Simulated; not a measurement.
## Ionisation potential and electron affinity of WSe2 (2H monolayer)

Aim: where the band edges of WSe2 (2H monolayer) lie below the vacuum, level by level.

Calculated with an electronic-structure code; density functionals and G0W0, plane waves, PAW, Coulomb interaction cut off across the vacuum.

### 1. Set-up

The cell holds 3 atoms: 1 W and 2 Se. Its edges and angles: a = 3.285 Å, b = 3.285 Å, c = 29.900 Å, α = 90.0°, β = 90.0°, γ = 120.0°. Vacuum lies along c.

The structure was relaxed with PBE-D3(BJ). In the band run's own cell and settings the largest force is 0.12 eV/Å. The runs that relaxed it are not among those shown. Spin-orbit coupling is left out unless a step names it. The default PAW set here is soft_1. Its files were made with PBE. The Coulomb interaction is cut off across the vacuum.

### 2. PBE, 6×6×1 mesh

Levels along a band path, at the cheap level, show where the edges lie and whether the meshes to come will hold them.

This step: DFT, PBE, plane waves, PAW.

The input, input.yaml:

```yaml
crystal:
  lattice:
    - [3.2850216984, 0.0, 0.0]
    - [-1.6425108492, 2.8449122428, 0.0]
    - [0.0, 0.0, 29.9]
  atoms:
    - { symbol: W, position: [0.3333333333, 0.6666666667, 0.5] }
    - { symbol: Se, position: [0.6666666667, 0.3333333333, 0.5563468722] }
    - { symbol: Se, position: [0.6666666667, 0.3333333333, 0.4436531278] }
  periodic: [true, true, false]
kpoints:
  mp_grid: { grid: [6, 6, 1] }
  band_path:
    path:
      - [0, 0, 0]
      - [0.5, 0, 0]
      - [0.3333333333333, 0.3333333333333, 0]
      - [0, 0, 0]
    npoints: 10
hamiltonian:
  xc: pbe
  pseudopotentials: { kind: paw, paw: { folder: "./paw" } }
scf:
  occupations: { method: fermi_dirac, width: 0.02 }
  n_extra_bands: 5
output:
  eigenvalues: true
  forces: true
  stress: true
  write_density: true
  write_potential: true
  elf: true
  volumetric_format: npy
```

The run is started by

```
$ dft run input.yaml --threads 3 --pin off --max-ram 92160MiB --backend cuda --events-out ev --progress --plain --runs-dir out --devices 1 --max-vram 13GiB
```

Numbers of over 12 decimals in the logs are rounded to 6 here.

What it wrote:

```text
scf.n_extra_bands = 5 over 23 filled bands (N_el = 46.0): the run solves 28 bands
GPUs: using 1 of 1 available (devices: 1).
Engine: dft, x86_64-unknown-linux-gnu
Pseudopotentials: kind: paw
Pseudopotential: W, paw, valence charge 14, recommended cutoff 420 eV (normal), <dir>
Pseudopotential: Se, paw, valence charge 16, recommended cutoff 420 eV (normal), <dir>
Functional definition: PBE
  parameter kappa = 0.804
  parameter beta = 0.066725
  exchange = pbe_x(kappa = kappa, mu = beta*pi^2/3)
  correlation = pbe_c(beta = beta)
device memory: the entry about to start is reckoned to put 4.0 GiB on a device that reports 70.0 GiB free (of which the cap on the GPU budget leaves the run 13.0 GiB)
GPU FFT provider: cuFFT
GPU libraries: cuBLAS 13.8.2, cuFFT 12.4.0, cuSOLVER 12.3.4
Crystal: 3 atoms, lattice volume = 279.433 Å³
Basis set: ecut = 420 eV, 5559 PW (Γ), exchange–correlation on 48×48×400 points (8 copies of the dense FFT grid, shifted against one another)
Bands: 28, of which v1, the nominal top of the filled ones, is band 23 counted from 1 (22 counted from 0)
Symmetry: 12 space group operations
Space group: P-6m2 (ITA 187), of the structure as read, at distance tolerance 6.5e-5 Å
k-points: 7 of 36 (time reversal used)
Non-local potential: W, projectors of the file, l = 0: 3, l = 1: 2, l = 2: 2, l = 3: 1
Non-local potential: Se, projectors of the file, l = 0: 2, l = 1: 2, l = 2: 3, l = 3: 1
PAW form: soft (Blöchl's): semilocal exchange-correlation on the pseudo side does not see the compensation charge
PAW one-centre angular grid: W, 590 points (default); XC on 64 Gauss nodes
PAW one-centre angular grid: Se, 590 points (default); XC on 64 Gauss nodes
Initial density: superposition of atomic densities (neutral atoms: chi_scale 0, normalization atom)
Initial wavefunctions: pseudopotential atomic-orbital guess
GPU buffer pool allocated for 115200 grid points (all kernels)
GPU transforms: local potential and band sums: pruned to the plane-wave sphere, on 24×24×200
Functional: x = pbe(κ = 0.804, μ = 0.219515), c = pbe(β = 0.066725)
iter 1 solved again at ethr=2.39e-3 eV; its pass at ethr=3.10e-3 eV (dr2=1.10e0 eV) is discarded
SCF iter   1: F=—  HF=-21326.063203 eV  |F-HF|=—  |Δ(HF+E_count)|=         —  Δρ=1.59e-2  dr2=1.09e0  ethr=2.39e-3  ⟨swp⟩=1.6  Hψ=1670  notcnv=0
preconditioner: auto → Resta (q_TF=auto, 2.020 Å⁻¹)  ε∞=2.1  [insulator: Δε(μ)=1.597 eV  Ē_g=9.036 eV  σ=0.020 eV  W_gap=1.00  n_scr=18 (ndim 8)  ℏωp=9.4 eV  f_vac=0.757  D(μ)=0.00/eV (n_scr^D=0)  ε∞_Penn≈2.1  vacuum switching on, ρ_ref=5.9e-3 e/Å³]
SCF iter   2: F=—  HF=-21325.793092 eV  |F-HF|=—  |Δ(HF+E_count)|=   2.70e-1  Δρ=8.33e-3  dr2=1.71e-1  ethr=2.38e-3  ⟨swp⟩=4.1  Hψ=366  notcnv=0
SCF iter   3: F=—  HF=-21325.803125 eV  |F-HF|=—  |Δ(HF+E_count)|=   1.00e-2  Δρ=5.46e-3  dr2=2.89e-1  ethr=3.72e-4  ⟨swp⟩=3.9  Hψ=449  notcnv=0  defer=7
SCF iter   4: F=—  HF=-21325.763055 eV  |F-HF|=—  |Δ(HF+E_count)|=   4.01e-2  Δρ=1.81e-3  dr2=9.30e-3  ethr=3.72e-4  ⟨swp⟩=3.0  Hψ=291  notcnv=0  defer=7
SCF iter   5: F=—  HF=-21325.762799 eV  |F-HF|=—  |Δ(HF+E_count)|=   2.56e-4  Δρ=3.23e-4  dr2=2.94e-4  ethr=2.02e-5  ⟨swp⟩=3.7  Hψ=457  notcnv=0  defer=7
SCF iter   6: F=—  HF=-21325.762787 eV  |F-HF|=—  |Δ(HF+E_count)|=   1.21e-5  Δρ=1.14e-4  dr2=2.67e-5  ethr=6.40e-7  ⟨swp⟩=4.3  Hψ=465  notcnv=0  defer=7
SCF iter   7: F=—  HF=-21325.762971 eV  |F-HF|=—  |Δ(HF+E_count)|=   1.83e-4  Δρ=1.84e-5  dr2=9.69e-7  ethr=5.81e-8  ⟨swp⟩=3.3  Hψ=420  notcnv=0  defer=7
SCF iter   8: F=-21325.762971 eV  HF=-21325.762971 eV  |F-HF|=2.53e-8  |Δ(HF+E_count)|=   2.25e-7  Δρ=4.92e-6  dr2=6.84e-8  ethr=2.17e-10  ⟨swp⟩=26.4  Hψ=2474  notcnv=0
SCF 1 converged in 8 iterations: F = -21325.762971 eV  dr2 = 6.84e-8
[...]
device memory: the entry about to start is reckoned to put 2.4 GiB on a device that reports 68.3 GiB free (of which the cap on the GPU budget leaves the run 13.0 GiB)
NSCF: frozen V_eff on 31 k-points, pencils in batches of 32, up to order 124
WARN: The input density's exchange-correlation potential varies sharply where the density is thin. Do not read a vacuum level from v_tot or v_xc, or from such a field of the output density. On a cell that repeats whose density bears no net charge and no dipole along the vacuum's axis use v_es (v_loc + v_h of the components); under efield.dipole_correction with no amplitude use v_es + v_field, which holds any external [...]
SCF converged after 8 iterations
Free energy (F): -21325.762971 eV
Harris-Foulkes:  -21325.762971 eV  (|F-HF|=2.53e-8)
Internal energy: -21325.762971 eV  (E = F + TS)
E sigma→0 (E₀):  -21325.762971 eV
Fermi energy:    -4.239574 eV
--- Per-component energies (eV) ---
  E_band       = -1655.546043
  E_kinetic    = 644.230212
  E_local      = -123780.121314  (includes V_loc(G=0)·N_el)
  E_nonlocal   = -733.820076
  E_hartree    = 61582.476705
  E_xc         = -438.536177
  E_vxc        = -413.027825  (∫ρ·V_xc dr)
  E_paw        = -12837.529965  (= ΣΔE_a)
  E_vpaw       = -537.725923  (= ΣTr[D̂ρ^β])
  E_aug_tail   = -0.000616  (compensation charges beyond the density's cutoff)
  E_ewald      = 54237.538260
  E_smearing   = -0.000000  (= −TS)
  E_closure    = -0.000000  (closes the sum)
  Σ components = -21325.762971   (vs F -21325.762971, Δ=0.00e0)
--- Forces (eV/Å), atoms counted from 1 ---
  atom   1  W      0.00000000     0.00000000     0.00000000
  atom   2  Se    -0.00000000    -0.00000000     0.11552520
  atom   3  Se    -0.00000000    -0.00000000    -0.11552520
  max |Σ_I F_I| component: 3.93e-17 eV/Å
--- 2D stress c σ (N/m, compression-positive) ---
        1.824496       0.000000       0.000000
        0.000000       1.824496       0.000000
        0.000000       0.000000       0.000000
  P = ½ c Tr σ = 1.8245 N/m
--- Band table (eV; the first three rows and the last of 7) ---
  k-point 0: bands = [... 19 lower, -7.3205, -6.2215, -6.2215, -5.4832, -2.0622, -2.0622, -1.9105, -1.9105, ... 1 higher]
  k-point 1: bands = [... 19 lower, -6.9659, -6.8195, -6.3931, -5.6633, -2.9760, -2.5010, -2.3518, -1.4801, ... 1 higher]
  k-point 2: bands = [... 19 lower, -7.6756, -7.0684, -6.3146, -6.2190, -2.9264, -2.7262, -1.8160, -0.8175, ... 1 higher]
  k-point 6: bands = [... 19 lower, -8.7996, -8.3892, -7.4604, -5.0532, -3.3797, -2.2789, -1.5254, -0.0513, ... 1 higher]
```

It took 20 s on 1 × NVIDIA H100 80GB HBM3 (shared by 6 runs) with 3 threads of AMD EPYC 7R13 (Zen 3), shared host; peak memory 0.99 GiB.

This step gave:

| Item | Value |
| --- | --- |
| filled bands | 23 |
| gap | 1.651 eV |
| valence top at | K |
| conduction bottom at | k = (0.167, 0.167, 0.000) |
| least direct gap | 1.674 eV |
| cell height | 29.90 Å |
| thickness between outer atoms | 3.370 Å |
| ionisation potential (top face) | 5.053 eV |
| electron affinity (top face) | 3.402 eV |

The gap is indirect, with the least direct gap 0.02 eV higher.

The planar mean of the electrostatic potential energy by height above the sheet's middle:

height above the sheet's middle (Å), planar mean of the electrostatic potential energy (eV) and a bar from the least value:
```
     -5.5        0.0 ##############################
     -5.0        0.0 ##############################
     -4.5        0.0 ##############################
     -4.0       -0.1 ##############################
     -3.5       -0.2 ##############################
     -3.0       -1.1 ############################
     -2.5       -4.9 ######################
     -2.0       -8.3 #################
     -1.5       -8.7 ################
     -1.0      -10.5 #############
     -0.5      -15.1 ######
      0.0      -18.6 
      0.5      -15.1 ######
      1.0      -10.5 #############
      1.5       -8.7 ################
      2.0       -8.3 #################
      2.5       -4.9 ######################
      3.0       -1.1 ############################
      3.5       -0.2 ##############################
      4.0       -0.1 ##############################
      4.5        0.0 ##############################
      5.0        0.0 ##############################
      5.5        0.0 ##############################
```

### 3. HSE06, 6×6×1 mesh

HSE06 mixes in a quarter of exact exchange at short range. Exchange couples all pairs of k points, which makes a full band path dear, so levels are read on the mesh and at chosen points.

This step: DFT, HSE06, plane waves, PAW.

Changes to input.yaml since step 2:

```diff
@@ -14,12 +14,12 @@
     path:
-      - [0, 0, 0]
-      - [0.5, 0, 0]
-      - [0.3333333333333, 0.3333333333333, 0]
-      - [0, 0, 0]
-    npoints: 10
+      - [0.0, 0.0, 0.0]
+      - [0.5, 0.0, 0.0]
+      - [0.3333333333, 0.3333333333, 0.0]
+      - [0.1666666667, 0.1666666667, 0.0]
+    npoints: 1
 hamiltonian:
-  xc: pbe
+  xc: hse06
   pseudopotentials: { kind: paw, paw: { folder: "./paw" } }
 scf:
-  occupations: { method: fermi_dirac, width: 0.02 }
+  occupations: { method: fixed }
   n_extra_bands: 5
@@ -27,4 +27,2 @@
   eigenvalues: true
-  forces: true
-  stress: true
   write_density: true
```

What it wrote:

```text
[...]
GPUs: using 1 of 1 available (devices: 1).
[...]
davidson cushion auto → on  (no smearing: the cushion is to keep the highest requested band from converging to the state above it; pin scf.eigensolver.cushion to override)
[...]
GPU FFT provider: cuFFT
GPU libraries: cuBLAS 13.8.2, cuFFT 12.4.0, cuSOLVER 12.3.4
Crystal: 3 atoms, lattice volume = 279.433 Å³
Basis set: ecut = 420 eV, 5559 PW (Γ)
Bands: 28, of which v1, the nominal top of the filled ones, is band 23 counted from 1 (22 counted from 0)
[... 1 set-up line left out ...]
[...]
k-points: 7 of 36 (time reversal used)
[...]
GPU buffer pool allocated for 115200 grid points (all kernels)
[...]
SCF iter   5: F=-21325.764787 eV  HF=-21325.764898 eV  |F-HF|=1.11e-4  |Δ(HF+E_count)|=   1.99e-3  Δρ=4.27e-4  dr2=2.55e-4  ethr=4.37e-5  ⟨swp⟩=2.9  Hψ=443  notcnv=0
SCF 1 stopped early in 5 iterations: F = -21325.764787 eV  dr2 = 2.55e-4
[...]
hybrid SCF converged: 2 outer / 10 inner (+5 warm-up), last move |dexx| = 6.13e-7 eV, tail = 2.79e-7 eV
Stability not checked: this state was not tested for a lower state beside it, because the functional holds exact exchange (a hybrid, or Hartree-Fock), whose exchange loop this test does not read (fock_operator; see scf.lower_state_search)
Free energy (F): -21329.667186 eV
Frozen-core exchange: fock
[...]
Internal energy: -21329.667186 eV  (E = F + TS)
E sigma→0 (E₀):  -21329.667186 eV
Fermi energy:    -5.438597 eV
[...]
--- Band table (eV; the first three rows and the last of 7) ---
  k-point 0: bands = [... 19 lower, -8.0425, -6.7716, -6.7716, -5.9229, -1.7860, -1.7860, -1.6393, -1.6393, ... 1 higher]
  k-point 1: bands = [... 19 lower, -7.6685, -7.4449, -7.0272, -6.1471, -2.7790, -2.2258, -2.1314, -1.1314, ... 1 higher]
  k-point 2: bands = [... 19 lower, -8.4193, -7.7810, -6.8873, -6.8401, -2.7319, -2.5196, -1.4836, -0.3874, ... 1 higher]
  k-point 6: bands = [... 19 lower, -9.7030, -9.2380, -8.2259, -5.4386, -3.2858, -1.9931, -1.1712, 0.5008, ... 1 higher]
  the weakly bound empty levels are not read free of the cell's end (exact_exchange)
```

Elapsed: 28 s, on 1 × NVIDIA H100 80GB HBM3 (shared by 6 runs) with 3 threads; peak memory 1.4 GiB.

Numbers from this step:

```yaml
gap: 2.153 eV
valence_top_at: K
conduction_bottom_at: K
least_direct_gap: 2.153 eV
cell_height: 29.90 Å
thickness_between_outer_atoms: 3.370 Å
ionisation_potential_top_face: 5.439 eV
electron_affinity_top_face: 3.286 eV
exact_exchange_fraction: 0.25
```

The gap stands +0.50 eV against PBE, and the conduction bottom moves to (0.333, 0.333, 0.000).

### 4. G0W0@PBE, 247 bands, 9×9×1 mesh

G0W0 replaces the xc potential by the self-energy, built once from these orbitals. Only a window of levels is corrected, while the sums run over the empty bands that the input names.

This step: G0W0 on PBE, plane waves, PAW.

The input, input.yaml:

```yaml
crystal:
  lattice:
    - [3.2850216984, 0.0, 0.0]
    - [-1.6425108492, 2.8449122428, 0.0]
    - [0.0, 0.0, 29.9]
  atoms:
    - { symbol: W, position: [0.3333333333, 0.6666666667, 0.5] }
    - { symbol: Se, position: [0.6666666667, 0.3333333333, 0.5563468722] }
    - { symbol: Se, position: [0.6666666667, 0.3333333333, 0.4436531278] }
  periodic: [true, true, false]
kpoints:
  mp_grid: { grid: [9, 9, 1] }
hamiltonian:
  xc: pbe
  pseudopotentials: { kind: paw, paw: { folder: "./paw" } }
scf:
  occupations: { method: fixed }
gw:
  n_empty_bands: 224
  ecut_chi: 50
  qp_bands: [v2, c2]
  qp_kpoints: band_edges
  screening: { model: contour_deformation }
```

What it wrote:

```text
GPUs: using 1 of 1 available (devices: 1).
[...]
GPU FFT provider: cuFFT
GPU libraries: cuBLAS 13.8.2, cuFFT 12.4.0, cuSOLVER 12.3.4
Crystal: 3 atoms, lattice volume = 279.433 Å³
Basis set: ecut = 420 eV, 5559 PW (Γ)
Bands: 28, of which v1, the nominal top of the filled ones, is band 23 counted from 1 (22 counted from 0)
[... 1 set-up line left out ...]
[...]
k-points: 12 of 81 (time reversal used)
[...]
1    25     -2.4144   -13.6939    -3.5664   -18.0456  0.7460    -1.6104    -1.6292  root
[...]
11    22     -7.4617   -19.4271     2.6135   -16.5797  0.7114    -7.6977    -7.6956  root
    11    23     -5.0559   -18.3833     0.5681   -17.8074  0.7387    -5.0637    -5.0637  root
    11    24     -3.3812   -15.6656    -3.2962   -19.7198  0.7360    -2.6081    -2.6231  root
    11    25     -2.2804   -12.5539    -3.7884   -17.0473  0.7424    -1.5598    -1.5755  root
[key lines of the parts left out:]
SCF converged after 9 iterations
Free energy (F): -21325.765404 eV
Fermi energy:    -5.055875 eV
```

Wall time 52 s (1 × NVIDIA H100 80GB HBM3 (shared by 6 runs) with 3 threads); peak memory 1.5 GiB; 68 s of CPU time.

This step gave:

```yaml
bands_summed: 247
plane_waves_in_the_screening_matrix: 197
g0w0_gap_on_the_mesh: 2.380 eV
k_of_the_valence_top: 0.3333, 0.3333, 0
k_of_the_conduction_bottom: 0.1111, 0.2222, 0
starting_gap_on_the_mesh: 1.675 eV
least_direct_g0w0_gap_on_the_computed_points: 2.441 eV
```

The gap on the mesh goes from 1.67 eV to 2.38 eV, a correction of +0.71 eV, though a band edge has moved to another state. The start differs from the 1.65 eV found before because this mesh misses an edge.

### 5. G0W0@PBE, 564 bands, 9×9×1 mesh

Bands and screening cutoff are moved together, since each hides the error of the other.

Changes to input.yaml since step 4:

```diff
@@ -17,5 +17,6 @@
   occupations: { method: fixed }
+  convergence: { dr2_threshold: 1.0e-10 }
 gw:
-  n_empty_bands: 224
-  ecut_chi: 50
+  n_empty_bands: 541
+  ecut_chi: 90.0
   qp_bands: [v2, c2]
```

What it wrote:

```text
GPUs: using 1 of 1 available (devices: 1).
[...]
GPU FFT provider: cuFFT
GPU libraries: cuBLAS 13.8.2, cuFFT 12.4.0, cuSOLVER 12.3.4
Crystal: 3 atoms, lattice volume = 279.433 Å³
Basis set: ecut = 420 eV, 5559 PW (Γ)
Bands: 28, of which v1, the nominal top of the filled ones, is band 23 counted from 1 (22 counted from 0)
[... 1 set-up line left out ...]
[...]
k-points: 12 of 81 (time reversal used)
[...]
1    25     -2.4144   -13.6939    -3.8379   -18.0456  0.7416    -1.8934    -1.9007  root
[...]
11    22     -7.4617   -19.4271     2.3265   -16.5797  0.7089    -7.9942    -7.9826  root
    11    23     -5.0558   -18.3833     0.2950   -17.8074  0.7340    -5.3382    -5.3368  root
    11    24     -3.3811   -15.6656    -3.5816   -19.7198  0.7297    -2.9032    -2.9085  root
    11    25     -2.2803   -12.5540    -4.0104   -17.0473  0.7387    -1.7906    -1.7974  root
[key lines of the parts left out:]
SCF converged after 11 iterations
Free energy (F): -21325.765404 eV
Fermi energy:    -5.055809 eV
```

Wall time 85 s (1 × NVIDIA H100 80GB HBM3 (shared by 6 runs) with 3 threads); peak memory 2.5 GiB.

Numbers from this step:

```
bands summed                                 : 564
plane waves in the screening matrix          : 581
G0W0 gap on the mesh                         : 2.409 eV
k of the valence top                         : 0.3333, 0.3333, 0
k of the conduction bottom                   : 0.1111, 0.2222, 0
starting gap on the mesh                     : 1.675 eV
least direct G0W0 gap on the computed points : 2.428 eV
```

Against the run with 9×9×1 mesh, 224 empty bands, screening to 50 eV, the gap moves by +0.03 eV.

### 6. Edges on one scale

Energies in eV below the vacuum level of the top face. Times are wall times on 1 × NVIDIA H100 80GB HBM3 (shared by 6 runs) with 3 threads of AMD EPYC 7R13 (Zen 3), shared host, good to a factor of about two.

| level | mesh | ionisation potential | electron affinity | difference | time |
| --- | --- | --- | --- | --- | --- |
| PBE | 6×6×1 | 5.05 | 3.40 | 1.65 | 20 s |
| HSE06 | 6×6×1 | 5.44 | 3.29 | 2.15 | 28 s |
| G0W0@PBE, 247 bands | 9×9×1 | 5.06 | 2.68 | 2.38 | 52 s |
| G0W0@PBE, 564 bands | 9×9×1 | 5.34 | 2.93 | 2.41 | 85 s |

### 7. What came out

```
PBE                                           : IP 5.05 eV, EA 3.40 eV
HSE06                                         : IP 5.44 eV, EA 3.29 eV
G0W0@PBE, 564 bands (short of the band limit) : IP 5.34 eV, EA 2.93 eV
estimated G0W0 limit                          : IP 5.55 eV, EA 3.12 eV
known limits                                  : not at the basis limit; coarse mesh for a sheet; no spin-orbit coupling
```

In words: From 247 to 564 bands the ionisation potential grows by +0.27 eV while the gap changes by +0.03 eV. A line in one over the bands estimates limits of 5.55 eV and 3.12 eV. Absolute G0W0 levels, the valence edge above all, usually converge more slowly with bands than the gap, and all values hold for this one mesh. The mesh in the plane is coarse for a sheet; gap and any exciton binding can still move on denser ones. The many-body steps are scalar-relativistic: spin-orbit coupling is not in them.

[Paths, hosts, dates, memory and timing lines, banners, echoed tables and standing remarks are left out of the program output.]

[Logs are printed without paths, hosts, clocks, repeated set-up lines and the standing remarks that a program may print on its own settings, such as how far it seeks lower states.]

[Runs of the session that timed out or met a known fault of the program may be left out.]

[Cells called generated may have been cut or substituted from an entry of the Crystallography Open Database or the Materials Project.]

[Hosts, paths, dates, database ids (printed as entryN), source tags and the programs' standing remarks are cut or masked in the printed files.]
